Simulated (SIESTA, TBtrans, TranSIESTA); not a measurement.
## Green-function transport: 1 layer of W in Ag(111), on the host's in-plane sites, first of a series

How does the conductance change along a series of junctions, the first being 1 layer of W in Ag(111), on the host's in-plane sites? The current runs along the third cell vector; the first and last atoms are layers of the leads.

Main program and level: SIESTA 5.4.2 and TBtrans 5.4.2; LDA, numerical atomic orbitals (DZP), PseudoDojo norm-conserving files converted to PSML; Green functions with half-infinite leads, in the first sound run; inputs show where later runs differ.

## (1) Set-up

The cell holds 15 atoms: 14 Ag and 1 W. Cell: a = 2.934 Å, b = 2.934 Å, c = 35.700 Å, α = 90.0°, β = 90.0°, γ = 60.0°. Regions: left electrode layer, 3 atoms (3 Ag); scattering region, 9 atoms (8 Ag and 1 W); right electrode layer, 3 atoms (3 Ag). The structure's axis is c.

Coordinates:

```cif
data_structure
_symmetry_space_group_name_H-M 'P 1'
_symmetry_Int_Tables_number 1
_cell_length_a 2.9345
_cell_length_b 2.9345
_cell_length_c 35.7001
_cell_angle_alpha 90.000
_cell_angle_beta 90.000
_cell_angle_gamma 60.000
_cell_volume 266.24
loop_
_atom_site_label
_atom_site_type_symbol
_atom_site_fract_x
_atom_site_fract_y
_atom_site_fract_z
_atom_site_occupancy
Ag1 Ag 0.00000 0.00000 0.03356 1
Ag2 Ag 0.33333 0.33333 0.10067 1
Ag3 Ag 0.66667 0.66667 0.16779 1
Ag4 Ag 0.00000 0.00000 0.23490 1
Ag5 Ag 0.33333 0.33333 0.30202 1
Ag6 Ag 0.66667 0.66667 0.36913 1
W7 W 0.00000 0.00000 0.43289 1
Ag8 Ag 0.33333 0.33333 0.49664 1
Ag9 Ag 0.66667 0.66667 0.56375 1
Ag10 Ag 0.00000 0.00000 0.63087 1
Ag11 Ag 0.33333 0.33333 0.69798 1
Ag12 Ag 0.66667 0.66667 0.76510 1
Ag13 Ag 0.00000 0.00000 0.83221 1
Ag14 Ag 0.33333 0.33333 0.89933 1
Ag15 Ag 0.66667 0.66667 0.96644 1
```

## (2) One principal layer of the lead

First the electrode alone: a periodic run of one principal layer, saved for the self-energies. Its Fermi level is the reference for all that follows.

ELEC.fdf reads:

```
SystemLabel ELEC
NumberOfAtoms 3
NumberOfSpecies 2
%block ChemicalSpeciesLabel
  1 47 Ag
  2 74 W
%endblock ChemicalSpeciesLabel
LatticeConstant 1.0 Ang
%block LatticeVectors
  2.934493 0.000000 0.000000
  1.467247 2.541346 0.000000
  0.000000 0.000000 7.188011
%endblock LatticeVectors
AtomicCoordinatesFormat Ang
%block AtomicCoordinatesAndAtomicSpecies
  0.000000 0.000000 1.198002 1
  1.467247 0.847115 3.594005 1
  2.934493 1.694230 5.990009 1
%endblock AtomicCoordinatesAndAtomicSpecies
XC.Functional LDA
XC.Authors PW92
PAO.BasisSize DZP
PAO.EnergyShift 0.01 Ry
PAO.SplitNorm 0.15
Mesh.Cutoff 300 Ry
ElectronicTemperature 300 K
Spin non-polarized
MaxSCFIterations 200
SCF.MustConverge true
SCF.DM.Tolerance 0.0001
SCF.H.Tolerance 0.001 eV
SCF.Mixer.Method Pulay
SCF.Mixer.Weight 0.05
SCF.Mixer.History 10
WriteMullikenPop 1
%block kgrid.MonkhorstPack
  10 0 0 0.0
  0 10 0 0.0
  0 0 14 0.0
%endblock kgrid.MonkhorstPack
Diag.ParallelOverK true
TS.HS.Save true
TS.DE.Save true
```

Started as:

```
OMP_NUM_THREADS=1 mpirun -n 4 siesta ELEC.fdf > s0.lead.out
```

What it wrote:

```text
[set-up: chosen lines alone; mixer, timer, moment and ruler lines and repeats of a warning are left out throughout]
                           *  WELCOME TO SIESTA  *
reinit: Reading from file ELEC.fdf
reinit: System Label: ELEC
Semicore shell(s) with  8 electrons included in the valence for Ag
Semicore shell(s) with  8 electrons included in the valence for W
%block PAO.Basis                 # Define Basis set
# WARNING: This information might be incomplete!
Ag                    5                    # Species label, number of l-shells
 n=4   0   1                         # n, l, Nzeta
   2.481
   1.000
 n=5   0   2                         # n, l, Nzeta
   6.776      4.972
   1.000      1.000
 n=4   1   1                         # n, l, Nzeta
   2.799
   1.000
 n=5   1   1                         # n, l, Nzeta
   6.776
   1.000
 n=4   2   2                         # n, l, Nzeta
   4.378      2.867
   1.000      1.000
W                     5                    # Species label, number of l-shells
 n=5   0   1                         # n, l, Nzeta
   2.777
   1.000
 n=6   0   2                         # n, l, Nzeta
   6.641      4.913
   1.000      1.000
 n=5   1   1                         # n, l, Nzeta
   3.293
   1.000
 n=6   1   1                         # n, l, Nzeta
   6.641
   1.000
 n=5   2   2                         # n, l, Nzeta
   5.635      3.901
   1.000      1.000
%endblock PAO.Basis
siesta: System type = bulk
initatomlists: Number of atoms, orbitals, and projectors:      3    57    54
redata: Spin configuration                          = none
redata: Mesh Cutoff                                 =   300.0000 Ry
redata: Max. number of SCF Iter                     =      200
Total number of electrons:    57.000000
siesta: k-grid: Number of k-points = 760
Attempting to read DM from file... Failed...
InitMesh: MESH = 30 x 30 x 80 = 72000
InitMesh: Mesh cutoff (required, used) =   300.000   342.345 Ry
[...]
iscf     Eharris(eV)        E_KS(eV)     FreeEng(eV)     dDmax    Ef(eV) dHmax(eV)
   scf:    1   -12599.940236   -12633.003770   -12633.007873  1.590521 -0.649907 14.053618
   scf:    2   -12641.156009   -12637.185254   -12637.189041  0.215055 -0.981793 12.058823
   scf:    3   -12653.306342   -12648.512430   -12648.514174  0.990471 -2.425297  0.571409
   scf:    4   -12648.354084   -12648.474669   -12648.476703  0.088205 -2.551928  0.798105
   scf:    5   -12648.560604   -12648.527431   -12648.529316  0.056571 -2.578897  0.216998
   scf:    6   -12648.532229   -12648.530446   -12648.532295  0.009523 -2.555382  0.042121
   scf:    7   -12648.530624   -12648.530560   -12648.532401  0.001645 -2.549229  0.005487
mix: Pulay -- inversion failed, > SVD [rank/size] 3 / 6
   scf:    8   -12648.530563   -12648.530563   -12648.532402  0.000387 -2.548108  0.002224
   scf:    9   -12648.530563   -12648.530563   -12648.532402  0.000007 -2.548101  0.002160
   scf:   10   -12648.530563   -12648.530563   -12648.532402  0.000011 -2.548106  0.002016
   scf:   11   -12648.530563   -12648.530563   -12648.532402  0.000011 -2.548111  0.001883
   scf:   12   -12648.530563   -12648.530563   -12648.532402  0.000006 -2.548087  0.001896
   scf:   13   -12648.530562   -12648.530563   -12648.532402  0.000151 -2.548191  0.000053
   scf:   14   -12648.530563   -12648.530563   -12648.532402  0.000000 -2.548190  0.000037
SCF Convergence by DM+H criterion
max |DM_out - DM_in|         :     0.0000004490
max |H_out - H_in|      (eV) :     0.0000365344
SCF cycle converged after 14 iterations
[...]
siesta: E_KS(eV) =           -12648.5306
[...]
Max    0.003267    constrained
[...]
siesta: Final energy (eV):
siesta:  Band Struct. =   -1824.262437
siesta:       Kinetic =    4310.696346
siesta:       Hartree =    2967.156531
siesta:         Edftu =       0.000000
siesta:       Eso     =       0.000000
siesta:    Ext. field =       0.000000
siesta:         Exch. =   -1732.316271
siesta:         Corr. =    -144.951471
siesta:     Bulk bias =       0.000000
siesta:   Exch.-corr. =   -1877.267741
siesta:  Ion-electron =  -10491.458906
siesta:       Ion-ion =   -7557.656792
siesta:       Ekinion =       0.000000
siesta: D3 dispersion =       0.000000
siesta:         Total =  -12648.530563
siesta:         Fermi =      -2.548190
[...]
WARNING: BASIS_ENTHALPY and BASIS_HARRIS_ENTHALPY files are deprecated. They will be removed in future releases.
[...]
Mulliken Atomic Populations:
Atom #   charge [q] valence [e]  Species
     1     0.000048   18.999952  Ag
     2    -0.000098   19.000098  Ag
     3     0.000049   18.999951  Ag
--------------------
 Total     0.000000
[...]
Job completed
Job completed
```

It took 13 s on 4 MPI ranks of Arm Neoverse V1, shared host; peak memory 0.69 GiB.

This step gave:

```yaml
free_energy: -12648.5324 eV
fermi_energy: -2.548 eV
orbitals: 57
largest_coupling_past_the_next_principal_layer: 0 eV
```

SIESTA lists orbital radii in bohr. The longest on the lead's atoms, 6.78 bohr, is 3.59 Å, so two such orbitals overlap up to 7.17 Å; the nearest atoms of layers two apart are 9.73 Å apart. The projectors of the pseudopotentials let the Hamiltonian reach a little farther than the overlap.

A principal layer may touch only the next one. The stored Hamiltonian has no element past the next layer.

## (3) The junction at zero bias, 15 atoms, case layers 1

This step: LDA, numerical atomic orbitals (DZP), PseudoDojo norm-conserving files converted to PSML; periodic run of the junction (SIESTA 5.4.2).

The junction runs as a periodic cell, and its Hamiltonian is saved for the transmission.

DEV.fdf reads:

```
SystemLabel DEV
NumberOfAtoms 15
NumberOfSpecies 2
%block ChemicalSpeciesLabel
  1 47 Ag
  2 74 W
%endblock ChemicalSpeciesLabel
LatticeConstant 1.0 Ang
%block LatticeVectors
  2.934493 0.000000 0.000000
  1.467247 2.541346 0.000000
  0.000000 0.000000 35.700079
%endblock LatticeVectors
AtomicCoordinatesFormat Ang
%block AtomicCoordinatesAndAtomicSpecies
  0.000000 0.000000 1.198002 1
  1.467247 0.847115 3.594005 1
  2.934493 1.694230 5.990009 1
  0.000000 0.000000 8.386013 1
  1.467247 0.847115 10.782016 1
  2.934493 1.694230 13.178020 1
  0.000000 0.000000 15.454036 2
  1.467247 0.847115 17.730052 1
  2.934493 1.694230 20.126056 1
  0.000000 0.000000 22.522059 1
  1.467247 0.847115 24.918063 1
  2.934493 1.694230 27.314067 1
  0.000000 0.000000 29.710070 1
  1.467247 0.847115 32.106074 1
  2.934493 1.694230 34.502078 1
%endblock AtomicCoordinatesAndAtomicSpecies
XC.Functional LDA
XC.Authors PW92
PAO.BasisSize DZP
PAO.EnergyShift 0.01 Ry
PAO.SplitNorm 0.15
Mesh.Cutoff 300 Ry
ElectronicTemperature 300 K
Spin non-polarized
MaxSCFIterations 200
SCF.MustConverge true
SCF.DM.Tolerance 0.0001
SCF.H.Tolerance 0.001 eV
SCF.Mixer.Method Pulay
SCF.Mixer.Weight 0.05
SCF.Mixer.History 10
WriteMullikenPop 1
%block kgrid.MonkhorstPack
  10 0 0 0.0
  0 10 0 0.0
  0 0 2 0.0
%endblock kgrid.MonkhorstPack
%block TS.Elecs
  Left
  Right
%endblock TS.Elecs
%block TS.Elec.Left
  HS ELEC.TSHS
  DM-init bulk
  chemical-potential Left
  semi-inf-direction -A3
  electrode-position 1
  bulk true
  Eta 0.0001 eV
  Out-of-core true
  tbt.Out-of-core false
%endblock TS.Elec.Left
%block TS.Elec.Right
  HS ELEC.TSHS
  DM-init bulk
  chemical-potential Right
  semi-inf-direction +A3
  electrode-position end -1
  bulk true
  Eta 0.0001 eV
  Out-of-core true
  tbt.Out-of-core false
%endblock TS.Elec.Right
%block TS.ChemPots
  Left
  Right
%endblock TS.ChemPots
%block TS.ChemPot.Left
  mu V/2
  contour.eq
    begin
      C-Left
      T-Left
    end
%endblock TS.ChemPot.Left
%block TS.Contour.C-Left
  part circle
  from -110.0 eV + V/2 to -10 kT + V/2
  points 40
  method g-legendre
%endblock TS.Contour.C-Left
%block TS.Contour.T-Left
  part tail
  from prev to inf
  points 10
  method g-fermi
%endblock TS.Contour.T-Left
%block TS.ChemPot.Right
  mu -V/2
  contour.eq
    begin
      C-Right
      T-Right
    end
%endblock TS.ChemPot.Right
%block TS.Contour.C-Right
  part circle
  from -110.0 eV - V/2 to -10 kT - V/2
  points 40
  method g-legendre
%endblock TS.Contour.C-Right
%block TS.Contour.T-Right
  part tail
  from prev to inf
  points 10
  method g-fermi
%endblock TS.Contour.T-Right
TS.Elecs.Neglect.Principal true
TS.Contours.Eq.Pole 2.5 eV
%block TS.Contours.nEq
  neq
%endblock TS.Contours.nEq
%block TS.Contour.nEq.neq
  part line
  from -|V|/2 - 5 kT to |V|/2 + 5 kT
  delta 0.02 eV
  method mid-rule
%endblock TS.Contour.nEq.neq
Diag.ParallelOverK true
SaveElectrostaticPotential true
DM.UseSaveDM true
SolutionMethod diagon
TS.HS.Save true
```

Started as:

```
OMP_NUM_THREADS=1 mpirun -n 4 siesta DEV.fdf > s0.scf0.out
```

What it wrote:

```text
[set-up: chosen lines alone; mixer, timer, moment and ruler lines and repeats of a warning are left out throughout]
                           *  WELCOME TO SIESTA  *
reinit: Reading from file DEV.fdf
reinit: System Label: DEV
Semicore shell(s) with  8 electrons included in the valence for Ag
Semicore shell(s) with  8 electrons included in the valence for W
# WARNING: This information might be incomplete!
siesta: System type = bulk
initatomlists: Number of atoms, orbitals, and projectors:     15   285   284
redata: Spin configuration                          = none
redata: Mesh Cutoff                                 =   300.0000 Ry
redata: Max. number of SCF Iter                     =      200
Total number of electrons:   280.000000
siesta: k-grid: Number of k-points = 116
Attempting to read DM from file... Failed...
InitMesh: MESH = 30 x 30 x 384 = 345600
InitMesh: Mesh cutoff (required, used) =   300.000   319.761 Ry
[...]
iscf     Eharris(eV)        E_KS(eV)     FreeEng(eV)     dDmax    Ef(eV) dHmax(eV)
   scf:    1   -60690.620475   -60960.955702   -60960.979251  1.567160 -0.779354 78.023357
   scf:    2   -54770.807550   -59107.080947   -59107.095560  1.140974 -0.151115468.487979
   scf:    3   -61290.393413   -61024.849729   -61024.864157  0.630456 -1.022446 45.491214
   scf:    4   -61055.161060   -61045.269539   -61045.283364  0.129104 -1.219020 18.657670
   scf:    5   -61087.147049   -61068.403450   -61068.415756  0.322024 -1.646964 12.603330
   scf:    6   -61094.530984   -61086.359154   -61086.368857  0.485815 -2.305932 15.326107
   scf:    7   -61090.026690   -61089.598401   -61089.609145  0.112173 -2.448551  3.976958
   scf:    8   -61089.800286   -61089.784429   -61089.794869  0.013857 -2.465037  3.946010
   scf:    9   -61089.419739   -61089.888563   -61089.900377  0.068175 -2.539397  2.584942
   scf:   10   -61090.066813   -61090.041711   -61090.051852  0.028240 -2.503115  1.048184
   scf:   11   -61090.023465   -61090.046426   -61090.056566  0.018184 -2.524833  0.689803
   scf:   12   -61090.050128   -61090.053899   -61090.063842  0.008468 -2.526749  1.557624
   scf:   13   -61090.064868   -61090.065583   -61090.075704  0.011302 -2.541862  0.742207
   scf:   14   -61090.068866   -61090.071438   -61090.081712  0.003854 -2.542407  0.278657
   scf:   15   -61090.072756   -61090.072631   -61090.082819  0.004093 -2.545680  0.204659
   scf:   16   -61090.073773   -61090.073291   -61090.083472  0.004255 -2.550437  0.110478
   scf:   17   -61090.073305   -61090.073328   -61090.083521  0.002438 -2.554739  0.046740
   scf:   18   -61090.073427   -61090.073380   -61090.083573  0.000599 -2.555988  0.033512
   scf:   19   -61090.073401   -61090.073392   -61090.083583  0.000155 -2.556358  0.035734
   scf:   20   -61090.073509   -61090.073458   -61090.083645  0.001026 -2.559082  0.022406
   scf:   21   -61090.073494   -61090.073478   -61090.083664  0.000668 -2.561832  0.008013
   scf:   22   -61090.073495   -61090.073487   -61090.083671  0.000340 -2.562917  0.005391
   scf:   23   -61090.073494   -61090.073491   -61090.083672  0.000172 -2.563494  0.003290
   scf:   24   -61090.073495   -61090.073494   -61090.083674  0.000191 -2.563910  0.004220
   scf:   25   -61090.073494   -61090.073494   -61090.083675  0.000082 -2.563999  0.002965
   scf:   26   -61090.073495   -61090.073495   -61090.083675  0.000082 -2.564071  0.001570
   scf:   27   -61090.073495   -61090.073495   -61090.083675  0.000128 -2.564104  0.000900
   scf:   28   -61090.073496   -61090.073495   -61090.083675  0.000047 -2.564112  0.000465
SCF Convergence by DM+H criterion
max |DM_out - DM_in|         :     0.0000470152
max |H_out - H_in|      (eV) :     0.0004646330
SCF cycle converged after 28 iterations
[...]
siesta: E_KS(eV) =           -61090.0735
[...]
Max    0.284514    constrained
[...]
siesta: Final energy (eV):
siesta:  Band Struct. =   -8965.051449
siesta:       Kinetic =   20659.106659
siesta:       Hartree =   14429.155909
siesta:         Edftu =       0.000000
siesta:       Eso     =       0.000000
siesta:    Ext. field =       0.000000
siesta:         Exch. =   -8490.046849
siesta:         Corr. =    -716.066376
siesta:     Bulk bias =       0.000000
siesta:   Exch.-corr. =   -9206.113225
siesta:  Ion-electron =  -50811.387875
siesta:       Ion-ion =  -36160.834963
siesta:       Ekinion =       0.000000
siesta: D3 dispersion =       0.000000
siesta:         Total =  -61090.073495
siesta:         Fermi =      -2.564112
siesta: Atomic forces (eV/Ang):
siesta:      1    0.000000   -0.000000   -0.009207
siesta:      2   -0.000001    0.000000    0.008068
siesta:      3    0.000001    0.000001   -0.002163
siesta:      4    0.000000   -0.000000   -0.052404
siesta:      5   -0.000001    0.000000    0.005064
siesta:      6    0.000002    0.000002   -0.284514
siesta:      7    0.000000   -0.000001    0.000917
siesta:      8   -0.000001    0.000001    0.281297
siesta:      9   -0.000000    0.000001   -0.004333
siesta:     10   -0.000000   -0.000000    0.051261
siesta:     11   -0.000001   -0.000000    0.001838
siesta:     12    0.000001    0.000001   -0.008841
siesta:     13    0.000000   -0.000000    0.008177
siesta:     14   -0.000001    0.000000    0.003478
siesta:     15    0.000001    0.000001   -0.001554
siesta: ----------------------------------------
siesta:    Tot   -0.000000    0.000004   -0.002918
[...]
WARNING: BASIS_ENTHALPY and BASIS_HARRIS_ENTHALPY files are deprecated. They will be removed in future releases.
[...]
Mulliken Atomic Populations:
Atom #   charge [q] valence [e]  Species
     1    -0.000329   19.000329  Ag
     2    -0.000091   19.000091  Ag
     3     0.001522   18.998478  Ag
     4    -0.001694   19.001694  Ag
     5     0.004223   18.995777  Ag
     6    -0.030685   19.030685  Ag
     7     0.054061   13.945939  W
     8    -0.030694   19.030694  Ag
     9     0.003971   18.996029  Ag
    10    -0.001720   19.001720  Ag
    11     0.001738   18.998262  Ag
    12     0.000013   18.999987  Ag
    13    -0.000529   19.000529  Ag
    14     0.000026   18.999974  Ag
    15     0.000188   18.999812  Ag
--------------------
 Total    -0.000000
[...]
Job completed
Job completed
```

Run time: 96 s. Hardware: 4 MPI ranks; peak memory 0.91 GiB.

This step gave:

- free energy: -61090.0837 eV
- Fermi energy: -2.564 eV
- orbitals: 285
- lead step: 0.006621 eV

This run is periodic; the leads' self-energies come in only at the next step. Counted from each run's Fermi level, the end layer's on-site energies lie 0.0066 eV from those of the bulk electrode, a small step on average.

(Continued in part 2 of 3.)

[Logs are printed without paths, hosts, clocks, repeated set-up lines and the standing remarks that a program may print on its own settings, such as how far it seeks lower states.]

[Hosts, paths, dates, database ids (printed as entryN), source tags and the programs' standing remarks are cut or masked in the printed files.]

[The hand estimate by Mott's formula is printed only where it lies within 25 % of the full integral.]
